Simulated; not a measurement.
# Simulated STM of Ta(110)-(2x1)-Si surface alloy, part 2 of 2

Aim: Tersoff-Hamann images and vacuum spectra of Ta(110)-(2x1)-Si surface alloy.

Plane-wave DFT, PBE, built-in PAW (the session's first sound run).

So far, work function, upper face (eV): step 2 (relaxing the slab) 4.17; step 3 (images and spectra) 4.18.

### 4. Another functional: hamiltonian.xc = "rpbe"

This step: plane-wave DFT, RPBE, built-in PAW; Tersoff-Hamann images, but for the change named below.

The geometry is kept and the functional is RPBE; other changes against the main runs: but for the change named below files.

Contents of input.yaml:

```yaml
crystal:
  lattice:
    - [5.7330881731, 0.0, 0.0]
    - [0.9555146955, 2.7026036829, 0.0]
    - [0.0, 0.0, 24.3215703372]
  atoms:
    - { symbol: Ta, position: [0.0, 0.0, 0.3494840128] }
    - { symbol: Ta, position: [0.5, 0.0, 0.3494840128] }
    - { symbol: Ta, position: [0.25, 0.5, 0.4457164277] }
    - { symbol: Ta, position: [0.75, 0.5, 0.4457164277] }
    - { symbol: Ta, position: [0.0028350983, -0.0132072013, 0.5417076668] }
    - { symbol: Ta, position: [0.4971649017, 0.0132072013, 0.5417076668] }
    - { symbol: Ta, position: [0.25, 0.5, 0.6336501017] }
    - { symbol: Si, position: [0.75, 0.5, 0.6282431048] }
kpoints:
  mp_grid: { grid: [12, 22, 1] }
hamiltonian:
  xc: rpbe
scf:
  occupations: { method: fermi_dirac, width: 0.05 }
  convergence: { dr2_threshold: 1.0e-09 }
  n_extra_bands: 18
efield:
  axis: 3
  dipole_correction: true
  ramp_position: 0.97
  ramp_width: 0.06
output:
  band_densities: [{ e_range: [-0.4, 0] }, { e_range: [0, 0.4] }]
  write_potential: true
  write_density: true
  volumetric_format: npy
```

On the command line:

```
$ dft run input.yaml --threads 4 --pin off --max-ram 6144MiB --backend cpu --events-out ev --progress --plain --runs-dir out
```

The job ended after 2 min (4 threads of Arm Neoverse V1, shared host; peak memory 3.3 GiB; 7.9 min of CPU time).

This step gave:

```
energy at zero smearing        : -70249.1012 eV
work function, upper face      : 4.050 eV
work function, lower face      : 4.672 eV
dipole along the normal        : 0.05328 e·Å
decay constant at -0.4 V       : 1.144 Å⁻¹
decay constant at +0.4 V       : 1.065 Å⁻¹
step between the vacuum levels : -0.6222 eV
```

Tip height over the top atom over a1 and a2. Constant current at the density 6.506e-04 e/Å^3, sample bias -0.4 V.

Ten even steps from '_' (1.88 Å) to '@' (2.76 Å):
```
**##%%@@@@@@@@@@%%##**==--..______..::==
**##%%@@@@@@@@@@%%##**++--::..____..--==
**##%%@@@@@@@@@@%%##**++--::::....::--==
**##%%@@@@@@@@@@%%##**++==--::::::::--==
**##%%@@@@@@@@@@%%##**++==------------++
**##%%@@@@@@@@@@%%##**++====--------==++
**##%%%%@@@@@@@@%%##**++++============++
**##%%%%@@@@@@%%%%##**++++============++
**##%%%%@@@@@@%%%%##**++++==========++++
**##%%%%@@@@@@%%%%##**++++==========++++
**##%%%%@@@@@@%%%%##**++++==========++++
**##%%%%@@@@@@%%%%##**++============++++
**##%%@@@@@@@@%%%%##**++============++++
**##%%@@@@@@@@@@%%##**++==--------====++
**##%%@@@@@@@@@@%%##**++------------==++
**##%%@@@@@@@@@@%%##**==--::::::::--==++
**##%%@@@@@@@@@@%%##**==--::....::::--++
**##%%@@@@@@@@@@%%##**==--..____..::--++
**##%%@@@@@@@@@@%%##**==::..______..--==
**##%%@@@@@@@@@@%%##**==::..______..::==
```
Columns: a1 from 0 to 0.95; rows upwards: a2 from 0 to 0.95.

Tip height over the top atom over a1 and a2. Constant current at the density 5.322e-04 e/Å^3, sample bias +0.4 V.

Ten even steps from '_' (1.85 Å) to '@' (2.84 Å):
```
++**%%@@@@@@@@@@%%##++--..__________..--
++**%%@@@@@@@@@@%%##++--..________..::--
++**##%%@@@@@@@@%%##++--..____....::::--
++**##%%@@@@@@@@%%##**==::......::::--==
++**##%%@@@@@@@@%%##**==--....::::----==
++**##%%@@@@@@@@%%##**++--::::::::--====
****##%%%%@@@@%%%%##**++==--::::----==++
**####%%%%@@@@%%%%##**++==----------==++
**####%%%%%%%%%%%%##**++==----------==++
**##%%%%%%%%%%%%%%##**++==----------==++
**##%%%%%%%%%%%%####**++==----------==++
**##%%%%@@@@%%%%####**++==----------==++
**##%%%%@@@@%%%%##****++==----::::--==++
**##%%@@@@@@@@%%##**++====--::::::::--++
**##%%@@@@@@@@%%##**++==----::::....--==
**##%%@@@@@@@@%%##**++==--::::......::==
++##%%@@@@@@@@%%##**++--::::....____..--
++##%%@@@@@@@@@@%%**++--::..________..--
++##%%@@@@@@@@@@%%**++--..__________..--
++**%%@@@@@@@@@@%%**++--..__________..--
```
Columns: a1 from 0 to 0.95; rows upwards: a2 from 0 to 0.95.

The work function comes to 4.05 eV, -0.13 eV from the first level.

### 5. Another functional: hamiltonian.xc = "r2scan"

This step: plane-wave DFT, r2SCAN, built-in PAW; Tersoff-Hamann images, but for the change named below.

The geometry is kept and the functional is r2SCAN; other changes against the main runs: but for the change named below files and cutoff 420 → 500.

Edit input.yaml of step 4 so:

```diff
@@ -17,3 +17,3 @@
 hamiltonian:
-  xc: rpbe
+  xc: r2scan
 scf:
```

Run time: 4.5 min. Hardware: 4 threads; peak memory 4.7 GiB.

Numbers from this step:

```yaml
energy_at_zero_smearing: -70245.2378 eV
work_function_upper_face: 4.177 eV
work_function_lower_face: 4.900 eV
dipole_along_the_normal: 0.06195 e·Å
decay_constant_at_minus_0p4_v: 1.206 Å⁻¹
decay_constant_at_plus_0p4_v: 1.180 Å⁻¹
step_between_the_vacuum_levels: -0.7235 eV
```

Tip height over the top atom over a1 and a2. Constant current at the density 6.091e-04 e/Å^3, sample bias -0.4 V.

Ten even steps from '0' (1.89 Å) to '9' (2.76 Å):
```
67899999987653210001245
67899999988654210001245
67899999988754321111245
67889999988754322112345
67889999988764332222345
67889999988765433333345
67889999987765443333445
67788999887765444434455
67788999887765544444456
67788898887765544444456
67788888887665544444556
67888888887665544444556
67888888887665544444556
67888998887655444444556
67889998887655444444556
67889999887654443444456
67889999887654433334456
67899999887654333333456
67899999887654322223456
67899999987654221122356
67899999987653211112346
67899999987653210011345
67899999987653200001245
67899999987653200001245
```
Columns: a1 from 0 to 0.978; rows upwards: a2 from 0 to 0.958.

Tip height over the top atom over a1 and a2. Constant current at the density 3.993e-04 e/Å^3, sample bias +0.4 V.

Values in Å, 12 rows by 16 columns, each cell a mean:
```
2.39 2.57 2.72 2.80 2.82 2.78 2.70 2.52 2.31 2.03 1.92 1.94 1.97 1.98 2.05 2.22
2.38 2.54 2.69 2.77 2.80 2.78 2.71 2.55 2.36 2.11 2.00 2.01 2.05 2.09 2.15 2.26
2.40 2.53 2.65 2.73 2.77 2.76 2.70 2.57 2.41 2.21 2.11 2.11 2.14 2.18 2.24 2.31
2.44 2.53 2.63 2.70 2.74 2.73 2.69 2.58 2.45 2.29 2.21 2.19 2.21 2.25 2.30 2.37
2.47 2.55 2.62 2.67 2.70 2.70 2.66 2.57 2.47 2.34 2.27 2.25 2.26 2.29 2.35 2.41
2.50 2.57 2.63 2.67 2.68 2.66 2.63 2.55 2.47 2.37 2.31 2.27 2.27 2.30 2.36 2.44
2.52 2.60 2.66 2.69 2.68 2.65 2.60 2.52 2.45 2.36 2.31 2.27 2.26 2.28 2.35 2.44
2.53 2.63 2.70 2.72 2.70 2.65 2.59 2.49 2.41 2.33 2.28 2.24 2.22 2.23 2.31 2.42
2.51 2.64 2.73 2.76 2.74 2.68 2.59 2.47 2.37 2.28 2.23 2.19 2.15 2.16 2.24 2.39
2.49 2.64 2.74 2.79 2.78 2.72 2.61 2.46 2.32 2.20 2.15 2.10 2.06 2.05 2.15 2.33
2.45 2.62 2.75 2.80 2.81 2.75 2.64 2.46 2.28 2.11 2.04 2.01 1.98 1.95 2.05 2.26
2.41 2.60 2.74 2.81 2.82 2.77 2.67 2.49 2.28 2.04 1.95 1.94 1.93 1.92 2.00 2.22
```
Columns: a1 from 0 to 0.978; rows upwards: a2 from 0 to 0.958.

The work function comes to 4.18 eV, -0.00 eV from the first level.

### 6. Varying the input

This step: plane-wave DFT, PBE, built-in PAW; Tersoff-Hamann images.

A run with a changed input: it repeats the earlier run that gave the images with kpoints.mp_grid.grid from [12, 22, 1] to [3, 6, 1]; its output block differs too.

Edit input.yaml of step 5 so:

```diff
@@ -15,5 +15,5 @@
 kpoints:
-  mp_grid: { grid: [12, 22, 1] }
+  mp_grid: { grid: [3, 6, 1] }
 hamiltonian:
-  xc: r2scan
+  xc: pbe
 scf:
```

Run time: 9.8 s. Hardware: 4 threads; peak memory 0.9 GiB.

```csv
quantity,this run,earlier run,difference
"work function, upper face (eV)",4.175,4.179,-0.0038
"work function, lower face (eV)",4.824,4.790,0.034
dipole along the normal (e·Å),0.05561,0.05236,0.0033
decay constant at -0.4 V (Å⁻¹),1.162,1.170,-0.0085
"corrugation at -0.4 V, setpoint from 2.5 Å (Å)",0.7303,0.8565,-0.13
decay constant at +0.4 V (Å⁻¹),1.015,1.093,-0.078
```

What moves beyond 0.01 in its unit (for the dipole 0.5 % and 5e-5 e·Å, for corrugations under 0.1 Å a tenth of their size): corrugation at -0.4 V, setpoint from 2.5 Å (-0.126 Å), dipole along the normal (+0.00325 e·Å), decay constant at +0.4 V (-0.0777 Å⁻¹) and work function, lower face (+0.0341 eV).

The change shows in the results, which are not taken further.

### 7. Varying the input: efield.ramp_width = 0.04

Another changed input: it repeats the earlier run that gave the images with efield.ramp_width from 0.06 to 0.04; its output block differs too.

Edit input.yaml of step 6 so:

```diff
@@ -15,3 +15,3 @@
 kpoints:
-  mp_grid: { grid: [3, 6, 1] }
+  mp_grid: { grid: [12, 22, 1] }
 hamiltonian:
@@ -26,3 +26,3 @@
   ramp_position: 0.97
-  ramp_width: 0.06
+  ramp_width: 0.04
 output:
```

It took 2.1 min on 4 threads; peak memory 3.3 GiB.

This step gave:

| Quantity | Value |
| --- | --- |
| energy at zero smearing | -70157.8837 eV |
| work function, upper face | 4.179 eV |
| work function, lower face | 4.790 eV |
| dipole along the normal | 0.05236 e·Å |
| decay constant at -0.4 V | 1.170 Å⁻¹ |
| decay constant at +0.4 V | 1.093 Å⁻¹ |
| step between the vacuum levels | -0.6115 eV |

Tip height over the top atom over a1 and a2. Constant current at the density 6.755e-04 e/Å^3, sample bias -0.4 V.

Values in Å, 12 rows by 16 columns, each cell a mean:
```
2.46 2.59 2.68 2.73 2.75 2.73 2.67 2.58 2.43 2.27 2.11 1.99 1.94 1.98 2.10 2.27
2.46 2.58 2.67 2.72 2.74 2.72 2.67 2.58 2.44 2.30 2.17 2.08 2.03 2.05 2.14 2.29
2.47 2.58 2.66 2.71 2.73 2.71 2.66 2.58 2.46 2.34 2.23 2.17 2.13 2.14 2.20 2.31
2.47 2.57 2.65 2.70 2.71 2.70 2.65 2.58 2.47 2.37 2.29 2.24 2.22 2.22 2.26 2.34
2.48 2.57 2.64 2.69 2.70 2.69 2.64 2.57 2.47 2.38 2.32 2.28 2.27 2.27 2.30 2.37
2.49 2.58 2.64 2.68 2.70 2.68 2.64 2.57 2.46 2.38 2.32 2.30 2.29 2.30 2.33 2.39
2.50 2.58 2.65 2.69 2.70 2.68 2.63 2.56 2.45 2.36 2.31 2.28 2.28 2.30 2.33 2.39
2.50 2.59 2.66 2.70 2.71 2.69 2.64 2.56 2.44 2.34 2.27 2.24 2.24 2.27 2.31 2.39
2.50 2.60 2.67 2.71 2.72 2.70 2.64 2.56 2.43 2.31 2.22 2.18 2.18 2.21 2.27 2.37
2.49 2.60 2.68 2.72 2.74 2.71 2.65 2.56 2.42 2.27 2.15 2.08 2.08 2.12 2.21 2.34
2.48 2.60 2.68 2.73 2.75 2.72 2.66 2.57 2.41 2.25 2.09 1.99 1.98 2.04 2.15 2.30
2.47 2.60 2.68 2.74 2.75 2.73 2.67 2.58 2.42 2.24 2.07 1.95 1.91 1.97 2.11 2.28
```
Columns: a1 from 0 to 0.95; rows upwards: a2 from 0 to 0.95.

Tip height over the top atom over a1 and a2. Constant current at the density 5.542e-04 e/Å^3, sample bias +0.4 V.

Values in Å, 12 rows by 16 columns, each cell a mean:
```
2.39 2.57 2.71 2.79 2.82 2.80 2.72 2.59 2.35 2.09 1.90 1.85 1.88 1.92 2.00 2.15
2.40 2.56 2.69 2.77 2.81 2.79 2.73 2.61 2.39 2.15 1.96 1.90 1.95 2.01 2.09 2.21
2.42 2.55 2.67 2.75 2.79 2.78 2.72 2.62 2.43 2.22 2.05 1.99 2.03 2.09 2.17 2.27
2.46 2.56 2.66 2.73 2.77 2.76 2.71 2.62 2.46 2.29 2.15 2.08 2.10 2.16 2.23 2.33
2.48 2.58 2.66 2.71 2.74 2.73 2.69 2.61 2.48 2.34 2.21 2.14 2.14 2.19 2.26 2.36
2.51 2.60 2.67 2.71 2.73 2.72 2.67 2.60 2.48 2.36 2.25 2.18 2.15 2.19 2.27 2.38
2.52 2.62 2.69 2.73 2.73 2.71 2.65 2.57 2.46 2.35 2.26 2.18 2.14 2.17 2.25 2.37
2.52 2.63 2.71 2.75 2.75 2.71 2.64 2.55 2.43 2.33 2.23 2.16 2.11 2.11 2.20 2.34
2.50 2.64 2.73 2.78 2.77 2.73 2.65 2.54 2.40 2.28 2.19 2.11 2.05 2.04 2.12 2.29
2.47 2.63 2.74 2.80 2.80 2.75 2.66 2.53 2.35 2.21 2.11 2.03 1.96 1.94 2.01 2.21
2.44 2.62 2.74 2.80 2.82 2.77 2.68 2.54 2.33 2.15 2.02 1.95 1.89 1.86 1.94 2.15
2.41 2.60 2.73 2.80 2.83 2.79 2.70 2.56 2.32 2.09 1.93 1.87 1.85 1.85 1.92 2.12
```
Columns: a1 from 0 to 0.95; rows upwards: a2 from 0 to 0.95.

```csv
quantity,this run,earlier run,difference
"work function, upper face (eV)",4.179,4.179,1.8e-6
"work function, lower face (eV)",4.790,4.790,-2.9e-6
dipole along the normal (e·Å),0.05236,0.05236,-6.1e-7
decay constant at -0.4 V (Å⁻¹),1.170,1.170,1.2e-6
"corrugation at -0.4 V, setpoint from 2.5 Å (Å)",0.8565,0.8565,-8.1e-8
decay constant at +0.4 V (Å⁻¹),1.093,1.093,-2.1e-7
"corrugation at +0.4 V, setpoint from 2.5 Å (Å)",0.9937,0.9937,-3.6e-8
```

Nothing in the table moves by 0.01 in its unit (for the dipole 0.5 % and 5e-5 e·Å).

### 8. What came out

```
work function                                                          : 4.18 eV
filled states, sample bias -0.05 V, setpoint the mean density at 2.5 Å : corrugation 1.1 Å, highest 1.4 Å off the nearest upper atom (Ta)
filled states, sample bias -0.05 V, setpoint the mean density at 4 Å   : corrugation 0.69 Å, highest 1.4 Å off the nearest upper atom (Ta)
filled states, sample bias -0.4 V, setpoint the mean density at 2.5 Å  : corrugation 0.86 Å, highest 1.4 Å off the nearest upper atom (Ta)
filled states, sample bias -0.4 V, setpoint the mean density at 4 Å    : corrugation 0.54 Å, highest 1.4 Å off the nearest upper atom (Ta)
filled states, sample bias -1.2 V, setpoint the mean density at 2.5 Å  : corrugation 0.65 Å, highest 1.4 Å off the nearest upper atom (Ta)
filled states, sample bias -1.2 V, setpoint the mean density at 4 Å    : corrugation 0.39 Å, highest 1.4 Å off the nearest upper atom (Ta)
empty states, sample bias +0.05 V, setpoint the mean density at 2.5 Å  : corrugation 0.81 Å, highest 1.4 Å off the nearest upper atom (Ta)
empty states, sample bias +0.05 V, setpoint the mean density at 4 Å    : corrugation 0.58 Å, highest 1.4 Å off the nearest upper atom (Ta)
empty states, sample bias +0.4 V, setpoint the mean density at 2.5 Å   : corrugation 0.99 Å, highest 1.4 Å off the nearest upper atom (Ta)
empty states, sample bias +0.4 V, setpoint the mean density at 4 Å     : corrugation 0.75 Å, highest 1.4 Å off the nearest upper atom (Ta)
empty states, sample bias +1.2 V, setpoint the mean density at 2.5 Å   : corrugation 1.4 Å, highest 1.4 Å off the nearest upper atom (Ta)
empty states, sample bias +1.2 V, setpoint the mean density at 4 Å     : corrugation 0.97 Å, highest 1.4 Å off the nearest upper atom (Ta)
```

In words: The bright spots lie over a site between the upper atoms in the filled states and over a site between the upper atoms in the empty states, with corrugations from 0.39 to 1.4 Å. Between 3 and 5 Å the density falls as exp(−2κz) with κ from 0.97 to 1.19 Å⁻¹, so the current drops by a factor of 6.9 to 11 per ångström. Windows of 0.1 eV or less hold few states of the mesh, so their images are sensitive to sampling. The Tersoff-Hamann model takes an s-wave tip and leaves out forces between tip and sample. Images nearer than 3 Å are at the edge of what it can describe. The in-plane cell was held at the value typed in, not relaxed. Spin-orbit coupling is left out, which matters for the bands of elements this heavy.

[Logs are printed without paths, hosts, clocks, repeated set-up lines and the standing remarks that a program may print on its own settings, such as how far it seeks lower states.]

[Hosts, paths, dates, database ids (printed as entryN), source tags and the programs' standing remarks are cut or masked in the printed files.]
